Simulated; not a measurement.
# Stack of 1T-PtSSe under Ga2Se2, shifted by a third of the diagonal in a perpendicular field, part 2 of 2

What dipole does a perpendicular field induce in the stack of 1T-PtSSe under Ga2Se2, shifted by a third of the diagonal, and does the gap follow? A positive field points along +c.

Plane-wave DFT, PBE-D3(BJ), built-in PAW.

So far. Step 2 (Relaxation): The lattice constant a goes from 3.741 to 3.702 Å.

**3. Single point, field 0, start network**

A sawtooth potential applies the field, turning back in the middle of the vacuum. With the dipole correction the typed value is the field outside the slab. The induced dipole is small, so the SCF threshold is tight.

The cell differs from the one that the last finished run ended in (c 50.442 → 28.125 Å).

input.yaml reads:

```yaml
crystal:
  lattice:
    - [3.7021395315, 0.0, 0.0]
    - [-1.8510697657, 3.2061468826, 0.0]
    - [0.0, 0.0, 28.1253753176]
  atoms:
    - { symbol: Se, position: [0.6666666667, 0.3333333333, 0.3199957298] }
    - { symbol: Pt, position: [0.0, 0.0, 0.3665138302] }
    - { symbol: S, position: [0.3333333333, 0.6666666667, 0.408009512] }
    - { symbol: Se, position: [0.6666666667, 0.3333333333, 0.5071883087] }
    - { symbol: Ga, position: [0.3333333333, 0.6666666667, 0.5500855391] }
    - { symbol: Ga, position: [0.3333333333, 0.6666666667, 0.6369039053] }
    - { symbol: Se, position: [0.6666666667, 0.3333333333, 0.6800042702] }
kpoints:
  mp_grid: { grid: [12, 12, 1] }
  band_path:
    path: [[0, 0, 0], [0.5, 0, 0], [0.33333333, 0.33333333, 0], [0, 0, 0]]
    npoints: 16
hamiltonian:
  xc: pbe
  dispersion: d3bj
scf:
  occupations: { method: fermi_dirac, width: 0.02585 }
  convergence: { dr2_threshold: 1.0e-10 }
efield:
  axis: 3
  dipole_correction: true
  ramp_position: 0.97
  ramp_width: 0.06
  amplitude: 0
output:
  dos: { projected: true, e_range: [-6, 5] }
  write_potential: true
  write_density: true
  volumetric_format: npy
  elf: true
```

Run with:

```bash
> dft run input.yaml --threads 4 --pin off --max-ram 8192MiB --backend cpu --events-out ev --progress --plain --runs-dir out
```

Numbers of over 12 decimals in the logs are rounded to 6 here.

The log of the run:

```text
[...]
Crystal: 7 atoms, lattice volume = 333.837 Å³
Basis set: ecut = 420 eV, 6537 PW (Γ)
Bands: 59, of which v1, the nominal top of the filled ones, is band 49 counted from 1 (48 counted from 0)
Symmetry: 6 space group operations
[...]
k-points: 19 of 144 (time reversal used)
[...]
SCF iter   1: F=—  HF=-37403.796392 eV  |F-HF|=—  |Δ(HF+E_count)|=         —  Δρ=1.64e-3  dr2=4.49e-2  ethr=1.77e-3  p=-0.006 e·Å  D=-3.31e-3 V/Å  ΔV_dip=0.09 eV  dr2_dipole=8.31e-3  V_vac-E_F(+/−)=4.85/4.75 eV  ⟨swp⟩=7.5  Hψ=4480  notcnv=0  defer=4
efield: sawtooth ramp at fractional position 0.9700 (set: `efield.ramp_position`, or a place that a band, a saddle search or an elastic batch's reference lends), width 0.0600; the density the first Hamiltonian is built on has a dipole p = -0.006 e·Å; the dipole correction subtracts the counter field D = -3.31e-3 V/Å, which shifts the + side's vacuum level by +0.09 eV against the − side's; the planar-averaged density in the ramp window peaks in size at 1.5e-5 e/Å³
[...]
SCF iter   2: F=—  HF=-37403.796916 eV  |F-HF|=—  |Δ(HF+E_count)|=   5.24e-4  Δρ=1.97e-3  dr2=7.89e-2  ethr=4.58e-5  p=-0.039 e·Å  D=-2.12e-2 V/Å  ΔV_dip=0.60 eV  dr2_dipole=1.62e-2  V_vac-E_F(+/−)=5.04/4.44 eV  ⟨swp⟩=3.1  Hψ=2014  notcnv=0  defer=91
[...]
SCF iter  14: F=-37403.789809 eV  HF=-37403.789809 eV  |F-HF|=6.55e-11  |Δ(HF+E_count)|=  7.28e-12  Δρ=6.14e-8  dr2=2.91e-11  ethr=1.00e-12  p=-0.023 e·Å  D=-1.22e-2 V/Å  ΔV_dip=0.34 eV  dr2_dipole=6.81e-12  V_vac-E_F(+/−)=4.90/4.56 eV  ⟨swp⟩=1.2  Hψ=2239  notcnv=0
SCF 1 converged in 14 iterations: F = -37403.789809 eV  dr2 = 2.91e-11
[...]
NSCF: frozen V_eff on 49 k-points
efield: sawtooth ramp at fractional position 0.9700 (kept from the solve that this one continues, or follows in the run), width 0.0600; the density the first Hamiltonian is built on has a dipole p = -0.023 e·Å; the dipole correction subtracts the counter field D = -1.22e-2 V/Å, which shifts the + side's vacuum level by +0.34 eV against the − side's; the planar-averaged density in the ramp window peaks in size at 1.0e-5 e/Å³
[...]
SCF converged after 14 iterations
Free energy (F): -37403.789809 eV
[...]
Internal energy: -37403.789809 eV  (E = F + TS)
E sigma→0 (E₀):  -37403.789809 eV
Fermi energy:    1.792089 eV
Dipole field:    D = -0.012207 V/Å  (p = -0.022520 e·Å, saw-weighted, corrected)
Work function:   Φ+ = 4.9013 eV   Φ− = 4.5580 eV
Levels:          The Fermi level and band energies are counted from a zero that moves with the ramp; work functions are not
[...]
--- Band table (eV; the first three rows and the last of 19) ---
  k-point 0: bands = [... 45 lower, 0.5440, 0.6486, 0.6486, 1.1491, 3.4276, 3.6683, 3.6683, 4.2310, ... 6 higher]
  k-point 1: bands = [... 45 lower, 0.4241, 0.4658, 0.5557, 1.2837, 3.2143, 3.5563, 3.8681, 4.6783, ... 6 higher]
  k-point 2: bands = [... 45 lower, 0.3023, 0.4400, 0.4623, 1.2466, 2.5000, 3.3510, 4.3140, 4.5074, ... 6 higher]
  k-point 18: bands = [... 45 lower, -0.7694, -0.6560, -0.3129, -0.0516, 2.3159, 2.8786, 3.3548, 4.3732, ... 6 higher]
```

Wall time 64 s (4 threads of Intel Xeon at 2.50GHz (Skylake/Cascade Lake), shared host); peak memory 1.2 GiB.

Numbers from this step:

| Quantity | Value |
| --- | --- |
| dipole along the normal | -0.02252 e·Å |
| gap along the path | 0.9454 eV |
| smallest direct gap along the path | 1.218 eV |
| step between the vacuum levels | 0.3433 eV |
| ionisation energy, upper face | 5.377 eV |
| electron affinity, upper face | 4.431 eV |
| ionisation energy, lower face | 5.033 eV |
| gap, the smaller of path and mesh | 0.9454 eV |

Running mean over a fixed 2.8 Å (it still follows the layers) of the planar mean; the ramp of the sawtooth is left out. Table of electron's electrostatic potential energy less the Fermi level by z:

```csv
z (Å),electron's electrostatic potential energy less the Fermi level (eV)
4,4.56
5,4.55
6,4.51
7,3.65
8,0.639
9,-4.80
10,-8.77
11,-7.96
12,-2.41
13,-0.147
14,-2.10
15,-4.06
16,-2.59
17,-2.19
18,-3.50
19,-3.24
20,0.435
21,3.71
22,4.83
23,4.90
24,4.90
25,4.90
```

The density of states has structure finer than the step of the table below, so its rows give means over 0.25 eV, whole bins alone (the curve runs from -6 to 2.46 eV). Peaks (eV: height): -4.760: 10.7, -3.380: 15.4, -3.330: 16.9, -3.110: 13.5, -2.990: 15.0, -2.420: 13.7, -1.310: 10.4.

Table of density of states by energy, zero at the Fermi level of the run, which the smearing sets inside the gap; means over each step:

```csv
energy (eV),density of states (states/eV a cell)
-5.75,3.68
-5.50,3.09
-5.25,1.84
-5.00,2.45
-4.75,5.01
-4.50,4.87
-4.25,5.26
-4.00,5.47
-3.75,2.06
-3.50,4.93
-3.25,7.52
-3.00,8.82
-2.75,5.09
-2.50,8.06
-2.25,5.78
-2.00,5.20
-1.75,5.71
-1.50,6.19
-1.25,5.08
-1.00,0.964
-0.75,0.789
-0.50,1.09
-0.25,0
0.00,0
0.25,0
0.50,1.76
0.75,3.76
1.00,3.60
1.25,3.75
1.50,2.52
1.75,3.22
2.00,3.54
2.25,2.92
```

Projected DOS per atom over height of the atomic layer and energy from the Fermi level. Layers: Se Pt S Se Ga Ga Se from below.

Values in states/eV, 22 rows by 7 columns, each cell a mean:
```
0.03 0.02 0.05 0.56 0.79 0.83 0.57
0.23 0.18 0.22 0.56 0.73 0.84 0.58
0.77 0.59 0.63 0.13 0.17 0.17 0.11
1.36 1.18 1.13 0.04 0.10 0.06 0.05
1.15 1.13 1.09 0.04 0.07 0.02 0.02
0.06 0.07 0.06 0.00 0.00 0.00 0.00
0.00 0.00 0.00 0.00 0.00 0.00 0.00
0.08 0.04 0.18 0.15 0.04 0.04 0.11
0.18 0.08 0.22 0.15 0.05 0.04 0.08
0.72 0.32 0.86 0.53 0.24 0.18 0.62
1.36 0.98 1.39 0.86 0.36 0.31 0.87
0.79 0.71 0.85 0.95 0.47 0.45 1.02
1.05 1.11 0.80 1.33 0.48 0.49 1.43
0.56 0.84 0.48 1.32 0.34 0.42 1.60
0.74 2.48 0.60 1.38 0.39 0.42 1.38
0.32 2.61 0.32 0.89 0.36 0.37 0.78
0.22 1.00 0.23 0.64 0.38 0.40 0.69
0.41 2.22 0.60 0.70 0.46 0.45 0.70
1.03 2.15 0.95 0.42 0.26 0.20 0.32
0.53 1.06 0.40 0.20 0.11 0.09 0.15
0.59 0.91 0.56 0.18 0.12 0.12 0.17
0.87 2.08 1.14 0.24 0.14 0.15 0.19
```
Columns: height of the atomic layer (Å) from 9 to 19.1 (not evenly spaced); rows upwards: energy from the Fermi level (eV) from -5.96 to 2.41.

The electronic bands at the labelled points (eV, zero at the Fermi level of the run, which the smearing sets inside the gap):

```csv
point,band 46,band 47,band 48,band 49,band 50,band 51,band 52,band 53
Γ,-1.25,-1.14,-1.14,-0.64,1.64,1.88,1.88,2.44
halfway,-1.72,-1.60,-1.32,-0.96,0.47,1.47,2.06,2.42
M,-2.67,-2.43,-2.27,-2.14,1.15,1.50,1.63,1.64
halfway,-2.60,-2.34,-2.25,-1.83,0.86,1.18,1.98,2.24
K,-2.56,-2.45,-2.10,-1.84,0.52,1.09,1.56,2.58
halfway,-2.01,-1.79,-1.25,-0.95,0.68,0.92,2.66,2.84
Γ,-1.25,-1.14,-1.14,-0.64,1.64,1.88,1.88,2.44
```

Valence density in the ca plane at fractional y = 0.667, with atoms of S and Ga within 0.2 Å of it. It is the smooth field of the valence electrons, not physical close to the nuclei.

Values in e/Å³, 6 rows by 16 columns, each cell a mean:
```
 0  0  0  1  0  0  0  0  0  0  0  0  0  0  0  0
 0  0  0  0  0  0  0  0  0  0  0  0  0  0  0  0
 0  0  0  0  1  0  0  0  1  0  0  1  0  0  0  0
 0  0  0  0  1  1  0  0 13  3  2 14  0  0  0  0
 0  0  0  0  1  1  0  0  7  2  1  7  0  0  0  0
 0  0  0  0  0  0  0  0  0  0  0  0  0  0  0  0
```
Columns run along c (16.0 Å, from fractional 0.24 to 0.81 of the cell), rows up along a (3.7 Å). Atoms in or near the plane, at fractional coordinates: S at (0.41, 0.33), Ga at (0.55, 0.33), Ga at (0.64, 0.33).

Electrostatic potential energy in the ca plane at fractional y = 0.667, with atoms of S and Ga within 0.2 Å of it. With pseudopotentials it is smooth inside the atoms' cores, unlike the true potential.

Ten even steps from '0' (-23 eV) to '9' (7 eV), each cell a mean:
```
99998767666789999998778889999988877789999999
99998766655789999987667899999998866789999999
99998777766789999998778888999888877889999999
99999888887777899998887667888766778899999999
99999999988411379999874213687321378999999999
99999999986000048999861001475100158999999999
99999999986000038999850000364000048999999999
99999999987100059999861001475100158999999999
99999999888522489999875224787422478999999999
99999888877777899998887777898877788899999999
```
Columns run along c (16.0 Å, from fractional 0.24 to 0.81 of the cell; values clipped at the 3rd and 97th percentile), rows up along a (3.7 Å). Atoms in or near the plane, at fractional coordinates: S at (0.41, 0.33), Ga at (0.55, 0.33), Ga at (0.64, 0.33).

ELF in the ca plane at fractional y = 0.667, with atoms of S and Ga within 0.2 Å of it. It is the smooth field of the valence electrons, not physical close to the nuclei.

Ten even steps from '0' (0.00) to '9' (0.92), each cell a mean:
```
00000000000000013567764333221001477775321111
00000000000000024677775333210001577775310000
00000000000000013566664322332101467765321111
00000000000000001234443224677520145654323443
00000000000000000011111147888961013332223663
00000000000000000000000157637994001221013663
00000000000000000000000157306995001220103652
00000000000000000000000157748983001221013663
00000000000000000112221136888861013432224663
00000000000000001345543223566410146664323443
```
Columns run along c (16.0 Å, from fractional 0.06 to 0.63 of the cell), rows up along a (3.7 Å). Atoms in or near the plane, at fractional coordinates: S at (0.41, 0.33), Ga at (0.55, 0.33).

The gap is 0.95 eV, with the valence edge 5.38 eV and the conduction edge 4.43 eV under the upper vacuum level. Spin-orbit coupling, left out in this run, matters for the bands of elements this heavy.

**4. Single point, field 0.1 V/Å**

input.yaml: that of step 3 with these lines changed.

```diff
@@ -27,7 +27,6 @@
   dipole_correction: true
-  ramp_position: 0.97
-  ramp_width: 0.06
-  amplitude: 0
+  ramp_position: 0.9609
+  ramp_width: 0.0782
+  amplitude: 0.1
 output:
-  dos: { projected: true, e_range: [-6, 5] }
   write_potential: true
@@ -35,2 +34 @@
   volumetric_format: npy
-  elf: true
```

The log of the run:

```text
[...]
Crystal: 7 atoms, lattice volume = 333.837 Å³
Basis set: ecut = 420 eV, 6537 PW (Γ)
Bands: 59, of which v1, the nominal top of the filled ones, is band 49 counted from 1 (48 counted from 0)
Symmetry: 6 space group operations
[...]
k-points: 19 of 144 (time reversal used)
[...]
k-point 0: bands = [... 45 lower, 0.5568, 0.6799, 0.6799, 1.1623, 3.4577, 3.6258, 3.6258, 4.2567, ... 6 higher]
  k-point 1: bands = [... 45 lower, 0.4034, 0.4704, 0.5740, 1.2869, 3.1732, 3.5138, 3.8982, 4.7048, ... 6 higher]
  k-point 2: bands = [... 45 lower, 0.2580, 0.4075, 0.4616, 1.2381, 2.4599, 3.3086, 4.3474, 4.5333, ... 6 higher]
  k-point 18: bands = [... 45 lower, -0.7520, -0.6323, -0.3481, -0.0813, 2.2713, 2.8384, 3.3826, 4.4019, ... 6 higher]
[key lines of the parts left out:]
SCF converged after 17 iterations
Free energy (F): -37403.791358 eV
Fermi energy:    1.770230 eV
Dipole field:    D = 0.029013 V/Å  (p = 0.053526 e·Å, saw-weighted, corrected)
```

Run time: 66 s. Hardware: 4 threads; peak memory 1.1 GiB.

The dipole is 0.0535 e·Å, 0.0760 e·Å from its value without field, and the gap 0.906 eV.

**5. Atoms held, field -0.1 V/Å**

input.yaml: that of step 4 with these lines changed.

```diff
@@ -29,3 +29,3 @@
   ramp_width: 0.0782
-  amplitude: 0.1
+  amplitude: -0.1
 output:
```

The log of the run:

```text
[...]
Crystal: 7 atoms, lattice volume = 333.837 Å³
Basis set: ecut = 420 eV, 6537 PW (Γ)
Bands: 59, of which v1, the nominal top of the filled ones, is band 49 counted from 1 (48 counted from 0)
Symmetry: 6 space group operations
[...]
k-points: 19 of 144 (time reversal used)
[...]
k-point 0: bands = [... 45 lower, 0.5280, 0.6251, 0.6251, 1.1361, 3.3950, 3.7107, 3.7107, 4.2043, ... 6 higher]
  k-point 1: bands = [... 45 lower, 0.4497, 0.4508, 0.5580, 1.2814, 3.2550, 3.5987, 3.8358, 4.6507, ... 6 higher]
  k-point 2: bands = [... 45 lower, 0.3430, 0.4649, 0.4756, 1.2565, 2.5401, 3.3934, 4.2774, 4.4807, ... 6 higher]
  k-point 18: bands = [... 45 lower, -0.7894, -0.6830, -0.2746, -0.0209, 2.3604, 2.9187, 3.3253, 4.3429, ... 6 higher]
[key lines of the parts left out:]
SCF converged after 16 iterations
Free energy (F): -37403.795856 eV
Fermi energy:    1.814714 eV
Dipole field:    D = -0.053348 V/Å  (p = -0.098422 e·Å, saw-weighted, corrected)
```

Run time: 59 s. Hardware: 4 threads; peak memory 1.1 GiB.

The dipole is -0.0984 e·Å, -0.0759 e·Å from its value without field, and the gap 0.979 eV.

**6. Response, atoms held**

This step: plane-wave DFT, PBE-D3(BJ), built-in PAW; response to a field along the normal, atoms held.

The dipoles give the slope, and the difference of two potentials shows where the field is screened.

Numbers from this step:

```yaml
equivalent_conductor_thickness_p_eps_0ae: 11.58 Å
distance_between_the_outer_atoms: 10.13 Å
```

Dipole of the cell against applied field:

```csv
applied field (V/Å),dipole of the cell (e·Å)
-0.1000,-0.0984
0.0000,-0.0225
0.1000,0.0535
```

Local field over the applied field, running mean. From the potentials at -0.1 and 0.1 V/Å; running mean over 2.8 Å. Local field over applied field against z:

z (Å), local field over applied field and a bar:
```
      4.5      0.997 ##############################
      5.0      0.993 ##############################
      5.5      0.980 #############################
      6.0      0.950 ############################
      6.5      0.884 ##########################
      7.0      0.770 #######################
      7.5      0.622 ##################
      8.0      0.459 #############
      8.5      0.297 ########
      9.0      0.161 ####
      9.5      0.071 #
     10.0      0.032 
     10.5      0.032 
     11.0      0.066 #
     11.5      0.118 ###
     12.0      0.163 ####
     12.5      0.184 #####
     13.0      0.182 #####
     13.5      0.157 ####
     14.0      0.116 ###
     14.5      0.081 ##
     15.0      0.063 #
     15.5      0.060 #
     16.0      0.076 #
     16.5      0.098 ##
     17.0      0.095 ##
     17.5      0.075 #
     18.0      0.070 #
     18.5      0.087 ##
     19.0      0.142 ###
     19.5      0.255 #######
     20.0      0.412 ############
     20.5      0.578 #################
     21.0      0.736 ######################
     21.5      0.865 ##########################
     22.0      0.942 ############################
     22.5      0.978 #############################
     23.0      0.992 ##############################
     23.5      0.997 ##############################
     24.0      0.999 ##############################
```

Electrons, planar mean, per unit field. Table of induced electron density by z:

```csv
z (Å),induced electron density (e/Å³ per V/Å)
4.5,9.3e-6
5.0,2.7e-5
5.5,7.7e-5
6.0,2.1e-4
6.5,5.3e-4
7.0,0.00124
7.5,0.00251
8.0,0.00328
8.5,0.00176
9.0,0.00108
9.5,4.4e-4
10.0,-1.2e-4
10.5,-2.1e-4
11.0,-3.1e-4
11.5,-8.4e-4
12.0,-0.00122
12.5,-8.7e-4
13.0,7.8e-4
13.5,0.00139
14.0,8.8e-4
14.5,5.0e-4
15.0,-4.0e-4
15.5,-0.00115
16.0,2.6e-4
16.5,3.2e-4
17.0,-7.0e-4
17.5,2.1e-4
18.0,0.00117
18.5,-6.9e-6
19.0,-7.2e-4
19.5,-0.00144
20.0,-0.00335
20.5,-0.00294
21.0,-0.00149
21.5,-6.2e-4
22.0,-2.4e-4
22.5,-8.5e-5
23.0,-2.9e-5
23.5,-9.6e-6
24.0,-3.1e-6
```

The smaller of the gaps on the path and on the k-mesh, counted as 0 under 0.03 eV. Table of gap by applied field:

```csv
applied field (V/Å),gap (eV)
-0.1000,0.979
0.0000,0.945
0.1000,0.906
```

By hand: between -0.1 and 0.1 V/Å the dipole changes by 0.1519 e·Å, a slope of 0.7597 e·Å²/V. A perfect conductor of thickness t has p = ε₀AEt, so t = 180.95 × 0.7597 / 11.870 = 11.58 Å (e/ε₀ = 180.95 V·Å, A in Å²).

The induced dipole is that of a conductor 11.58 Å thick.

**7. Outcome**

| Item | Value |
| --- | --- |
| gap without field | 0.945 eV |
| ionisation energy, upper face | 5.38 eV |
| electron affinity, upper face | 4.43 eV |
| step between the vacuum levels | 0.343 eV |
| equivalent conductor thickness, atoms held | 11.6 Å |

In words: The induced dipole equals that of a perfect conductor 11.58 Å thick, while the outer atoms lie 10.13 Å apart; an out-of-plane ε follows only once a thickness t is chosen, by 1 − 1/ε = 11.58 Å / t. The two faces differ: the vacuum level above lies 0.34 eV higher than the one below. The gap goes from 0.95 eV to 0.98 eV at -0.1 V/Å. Semilocal functionals give gaps that are too small, and excitons are not included. Spin-orbit coupling is left out, which matters for the bands of elements this heavy.

[Logs are printed without paths, hosts, clocks, repeated set-up lines and the standing remarks that a program may print on its own settings, such as how far it seeks lower states.]

[Hosts, paths, dates, database ids (printed as entryN), source tags and the programs' standing remarks are cut or masked in the printed files.]

[Maps of the electrostatic potential energy from the program leave out the sawtooth potential of an applied field or a dipole correction, so their vacuum need not be flat; planar profiles and work functions include it.]
